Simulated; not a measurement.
# Electron–phonon scattering in HfB2 (P6/mmm)

Question: is the lattice of HfB2 (P6/mmm) stable, and if so, what are its coupling constant and resistivity?

Main program and level: unnamed code; DFT PBE, scalar-relativistic, plane waves, PAW.

Report form: the programs' logs are mostly left out.

## Step 1: Starting point

The structure is hexagonal, space group P6/mmm (No. 191). The conventional cell has a = 3.140 Å, b = 3.140 Å, c = 3.480 Å, α = 90.00°, β = 90.00°, γ = 120.00°. Nearest to Hf lie 12 B at 2.51 Å. B has 3 B at 1.81 Å and 6 Hf at 2.51 Å nearest. Farther neighbours are not listed.

## Step 2: Relaxation

Lattice constant and positions set the bands and the force constants, so the cell is relaxed first.

input.yaml reads:

```yaml
crystal:
  lattice:
    - [3.14, 0.0, 0.0]
    - [-1.57, 2.7193197679, 0.0]
    - [0.0, 0.0, 3.48]
  atoms:
    - { symbol: Hf, position: [0.0, 0.0, 0.0] }
    - { symbol: B, position: [0.3333333333, 0.6666666667, 0.5] }
    - { symbol: B, position: [0.6666666667, 0.3333333333, 0.5] }
kpoints:
  mp_grid: { grid: [12, 12, 8] }
hamiltonian:
  xc: pbe
scf:
  occupations: { method: gaussian, width: 0.1 }
output:
  forces: true
  stress: true
  eigenvalues: true
relax:
  adjacent_minimum: "off"
  f_tol: 0.005
  max_steps: 80
  cell: { stress_tol: 0.05 }
```

Launch:

```bash
$ dft run input.yaml --threads 4 --pin off --max-ram 10240MiB --backend cpu --events-out ev --progress --plain --runs-dir out
```

It took 4.6 s on 4 threads of Arm Neoverse V1, shared host; peak memory 0.38 GiB.

Step by step:

| step | energy less that of the first step (eV) | largest force component (eV/Å) | pressure (GPa) | volume (Å³) |
| --- | --- | --- | --- | --- |
| 1 | 0.0000 | 0.0000 | 1.33 | 29.71 |
| 2 | -0.0002 | 0.0000 | -0.49 | 29.94 |
| 3 | -0.0005 | 0.0000 | -0.10 | 29.88 |
| 4 | -0.0005 | 0.0000 | 0.00 | 29.87 |
| 5* | -0.0007 | 0.0000 | 0.01 | 29.87 |

Relaxation steps marked * repeat the geometry before them on a plane-wave basis chosen anew for their cell, so energy and pressure can jump there.

Forces are held to the 24 operations that the run works with; a distortion that breaks them can't arise in this run.

| conventional cell, symmetrised | before | after | change |
| --- | --- | --- | --- |
| a (Å) | 3.140 | 3.144 | +0.1 % |
| b (Å) | 3.140 | 3.144 | +0.1 % |
| c (Å) | 3.480 | 3.490 | +0.3 % |
| volume (Å³/atom) | 9.90 | 9.96 | +0.5 % |

The relaxed structure:

```xyz
3
Lattice="3.1441 0.0000 0.0000 -1.5720 2.7228 0.0000 0.0000 0.0000 3.4896" Properties=species:S:1:pos:R:3 pbc="T T T"
Hf    0.0000    0.0000    0.0000
B     0.0000    1.8152    1.7448
B     1.5720    0.9076    1.7448
```

Numbers from this step:

```
pressure          : 0.008470 GPa
volume per atom   : 9.958 Å³
metallic on mesh  : yes
gap on the k-mesh : 0 eV
```

The largest force is now zero by symmetry and the largest stress component 0.0088 GPa.

## Step 3: Relaxing tightly for phonons

No force is left; the cell is relaxed once more with another smearing and tight thresholds.

input.yaml, the sections that differ from step 2:

```yaml
crystal:
  lattice:
    - [3.1440680944, 0.0, 0.0]
    - [-1.5720340472, 2.722842841, 0.0]
    - [0.0, 0.0, 3.4896017966]
  atoms:
    - { symbol: Hf, position: [0.0, 0.0, 0.0] }
    - { symbol: B, position: [0.3333333333, 0.6666666667, 0.5] }
    - { symbol: B, position: [0.6666666667, 0.3333333333, 0.5] }
scf:
  occupations: { method: methfessel_paxton, width: 0.2 }
relax:
  adjacent_minimum: "off"
  f_tol: 0.001
  max_steps: 60
  cell: { stress_tol: 0.01 }
# kpoints, hamiltonian, output: as in step 2
```

Elapsed: 3.5 s, on 4 threads; peak memory 0.38 GiB; 12 s of CPU time.

Little changed from the start: no atom moved by 0.005 Å and no cell edge by 0.1 %.

This step gave:

- pressure: -0.001110 GPa

The largest force is now zero by symmetry and the largest stress component 0.0015 GPa, small enough for phonons.

## Step 4: Lattice stability: q 2×2×2, k 6×6×4

Couplings are defined for a stable lattice alone, so phonons come first.

input.yaml reads:

```yaml
crystal:
  lattice:
    - [3.1440034686, 0.0, 0.0]
    - [-1.5720017343, 2.7227868734, 0.0]
    - [0.0, 0.0, 3.4898551749]
  atoms:
    - { symbol: Hf, position: [0.0, 0.0, 0.0] }
    - { symbol: B, position: [0.3333333333, 0.6666666667, 0.5] }
    - { symbol: B, position: [0.6666666667, 0.3333333333, 0.5] }
kpoints:
  mp_grid: { grid: [6, 6, 4] }
hamiltonian:
  xc: pbe
scf:
  occupations: { method: methfessel_paxton, width: 0.2 }
output:
  eigenvalues: true
phonons:
  method: dfpt
  qmesh: [2, 2, 2]
  temperatures: { t_max: 1000, t_step: 50 }
  qpath:
    path:
      - [[0.0, 0.0, 0.0], [0.5, 0.0, 0.0], [0.33333333, 0.33333333, 0.0], [0.0, 0.0, 0.0], [0.0, 0.0, 0.5], [0.5, 0.0, 0.5], [0.33333333, 0.33333333, 0.5], [0.0, 0.0, 0.5]]
      - [[0.5, 0.0, 0.5], [0.5, 0.0, 0.0]]
      - [[0.33333333, 0.33333333, 0.5], [0.33333333, 0.33333333, 0.0]]
    npoints: 10
```

Run time: 14 s. Hardware: 4 threads; peak memory 0.46 GiB.

Numbers from this step:

```yaml
zero_point_energy: 0.2586 eV/cell
share_of_imaginary_modes_in_the_plain_interpolation_between_solved_wavevectors: 0
highest_frequency_solved_or_plainly_interpolated: 808.6 cm⁻¹
debye_temperature_second_moment: 961 K
```

Solved on the 2×2×2 mesh alone; all other wavevectors are interpolated. The phonon branches at the labelled points (cm⁻¹):

| point | branch 1 | branch 2 | branch 3 | branch 4 | branch 5 | branch 6 | branch 7 | branch 8 | branch 9 |
| --- | --- | --- | --- | --- | --- | --- | --- | --- | --- |
| Γ | 0 | 0 | 0 | 435 | 439 | 439 | 527 | 751 | 751 |
| halfway | 121 | 126 | 170 | 466 | 467 | 517 | 559 | 721 | 767 |
| M | 145 | 169 | 209 | 495 | 509 | 517 | 679 | 707 | 746 |
| halfway | 159 | 173 | 202 | 499 | 507 | 562 | 682 | 708 | 722 |
| K | 177 | 184 | 184 | 505 | 505 | 636 | 676 | 676 | 712 |
| halfway | 135 | 138 | 179 | 474 | 490 | 514 | 579 | 720 | 762 |
| Γ | 0 | 0 | 0 | 435 | 439 | 439 | 527 | 751 | 751 |
| halfway | 104 | 104 | 136 | 429 | 429 | 469 | 582 | 780 | 780 |
| A | 151 | 151 | 186 | 418 | 418 | 503 | 632 | 809 | 809 |
| halfway | 167 | 171 | 173 | 463 | 520 | 533 | 622 | 781 | 795 |
| L | 165 | 181 | 189 | 520 | 547 | 603 | 680 | 735 | 742 |
| halfway | 164 | 184 | 190 | 555 | 559 | 595 | 682 | 714 | 740 |
| H | 164 | 190 | 190 | 576 | 576 | 620 | 678 | 678 | 734 |
| halfway | 171 | 171 | 175 | 486 | 526 | 554 | 618 | 775 | 786 |
| A | 151 | 151 | 186 | 418 | 418 | 503 | 632 | 809 | 809 |
| jump to L | 165 | 181 | 189 | 520 | 547 | 603 | 680 | 735 | 742 |
| halfway | 164 | 168 | 199 | 518 | 528 | 551 | 694 | 711 | 741 |
| M | 145 | 169 | 209 | 495 | 509 | 517 | 679 | 707 | 746 |
| jump to H | 164 | 190 | 190 | 576 | 576 | 620 | 678 | 678 | 734 |
| halfway | 170 | 186 | 186 | 542 | 542 | 628 | 677 | 677 | 723 |
| K | 177 | 184 | 184 | 505 | 505 | 636 | 676 | 676 | 712 |

Lowest modes at the softest wavevector of the mesh. Modes at q = (0.500, 0.000, 0.000), with each element's share of the kinetic energy:

| mode | frequency (cm⁻¹) | Hf % | B % |
| --- | --- | --- | --- |
| 1 | 144.8 | 100 | 0 |
| 2 | 169.3 | 99 | 1 |
| 3 | 208.7 | 100 | 0 |
| 4 | 494.9 | 1 | 99 |
| 5 | 509.0 | 0 | 100 |
| 6 | 516.6 | 0 | 100 |

Displacements in mode 1 (144.8 cm⁻¹), the largest set to 1, in the home cell:
```
Hf1 -0.58  1.00  0.00
B2  -0.03  0.05  0.00
B3   0.03 -0.05  0.00
```

Displacements in mode 3 (208.7 cm⁻¹), the largest set to 1, in the home cell:
```
Hf1  1.00  0.58  0.00
B2  -0.10 -0.06  0.00
B3   0.10  0.06  0.00
```

Among the solved wavevectors the lowest mode, translations apart, is 145 cm⁻¹, so these are real on this k mesh.

## Step 5: Coupling and resistivity: q 2×2×2, k 6×6×4, scattering 12×12×8

A first run on coarse meshes.

input.yaml: that of step 4 with these lines changed.

```diff
@@ -27 +27,6 @@
     npoints: 10
+  electrical_resistivity:
+    mesh: [12, 12, 8]
+    temperatures: [20.0, 50.0, 77.0, 100.0, 150.0, 200.0, 300.0, 400.0, 600.0, 800.0]
+  superconductivity: { mesh: [12, 12, 8], eliashberg_equations: false }
+  electron_occupations: "off"
```

Elapsed: 36 s, on 4 threads; peak memory 0.58 GiB.

This step gave:

```yaml
resistivity_at_300_k: 5.578 μΩ cm, mean of the axes
coupling_constant_lambda: 0.1084
density_of_states_at_the_fermi_level: 0.1142 states/eV a spin and cell
log_mean_phonon_energy_omega_log: 37.87 meV
transport_coupling_constant_lambda_tr: 0.1113, 0.1113, 0.1194 (xx, yy, zz)
drude_plasma_energy: 4.6, 4.6, 3.668 eV (xx, yy, zz)
resistivity_times_mean_free_path: 23, 23, 34.59 × 10⁻¹⁶ Ω m² (xx, yy, zz)
second_moment_phonon_energy_omega: 54.45 meV
```

The Eliashberg function α²F has structure finer than the step of the table below, so its rows give means over 5 meV, whole bins alone (the curve runs from 0.392 to 99.9 meV). Peaks (meV: height): α²F 20.8: 0.168, 65.4: 0.114, 83.4: 0.0548, 94.4: 0.0931; α²F tr 20.8: 0.183, 65.4: 0.127, 83.4: 0.0672, 95.2: 0.0991.

Table of Eliashberg function α²F by phonon energy; means over each step:

| phonon energy (meV) | α²F | α²F tr |
| --- | --- | --- |
| 5 | 9.9e-5 | 9.0e-5 |
| 10 | 0.00124 | 8.5e-4 |
| 15 | 0.00670 | 0.00619 |
| 20 | 0.0747 | 0.0803 |
| 25 | 0.0329 | 0.0347 |
| 30 | 0 | 0 |
| 35 | 0 | 0 |
| 40 | 0 | 0 |
| 45 | 0 | 0 |
| 50 | 7.8e-5 | 3.7e-5 |
| 55 | 0.00690 | 0.00600 |
| 60 | 0.0342 | 0.0339 |
| 65 | 0.0955 | 0.103 |
| 70 | 0.0617 | 0.0621 |
| 75 | 0.0340 | 0.0336 |
| 80 | 0.0162 | 0.0187 |
| 85 | 0.0274 | 0.0341 |
| 90 | 0.0434 | 0.0530 |
| 95 | 0.0619 | 0.0613 |

Resistivity, by row:

| T (K) | ρ_xx (μΩ cm) | ρ_yy | ρ_zz | ρ by Ziman's lowest order, mean | ρ by relaxation times, mean | within 2 % of the coarser mesh |
| --- | --- | --- | --- | --- | --- | --- |
| 20 | 4.41e-4 | 4.41e-4 | 5.99e-4 | 0.001169 | 5.73e-4 | no |
| 50 | 0.06778 | 0.06778 | 0.1104 | 0.1338 | 0.0841 | no |
| 77 | 0.3097 | 0.3097 | 0.5477 | 0.4907 | 0.3864 | no |
| 100 | 0.5971 | 0.5971 | 1.093 | 0.8737 | 0.7463 | no |
| 150 | 1.342 | 1.342 | 2.487 | 1.869 | 1.673 | no |
| 200 | 2.256 | 2.256 | 4.121 | 3.075 | 2.79 | no |
| 300 | 4.45 | 4.45 | 7.835 | 5.831 | 5.412 | no |
| 400 | 6.811 | 6.811 | 11.65 | 8.709 | 8.182 | no |
| 600 | 11.49 | 11.49 | 18.93 | 14.42 | 13.59 | no |
| 800 | 16.05 | 16.05 | 25.85 | 20.1 | 18.8 | no |

By its own test the run is not converged in the mesh. λ = 0.108 and 5.58 μΩ cm at 300 K. The run's own test puts 7 % between its two finest meshes on the component of the resistivity at 300 K that moves most, so it is not converged. By the run's own test λ moves by 16 % between its two finest scattering meshes.

(Part 1 of 2 ends here.)

[Logs are printed without paths, hosts, clocks, repeated set-up lines and the standing remarks that a program may print on its own settings, such as how far it seeks lower states.]

[Hosts, paths, dates, database ids (printed as entryN), source tags and the programs' standing remarks are cut or masked in the printed files.]
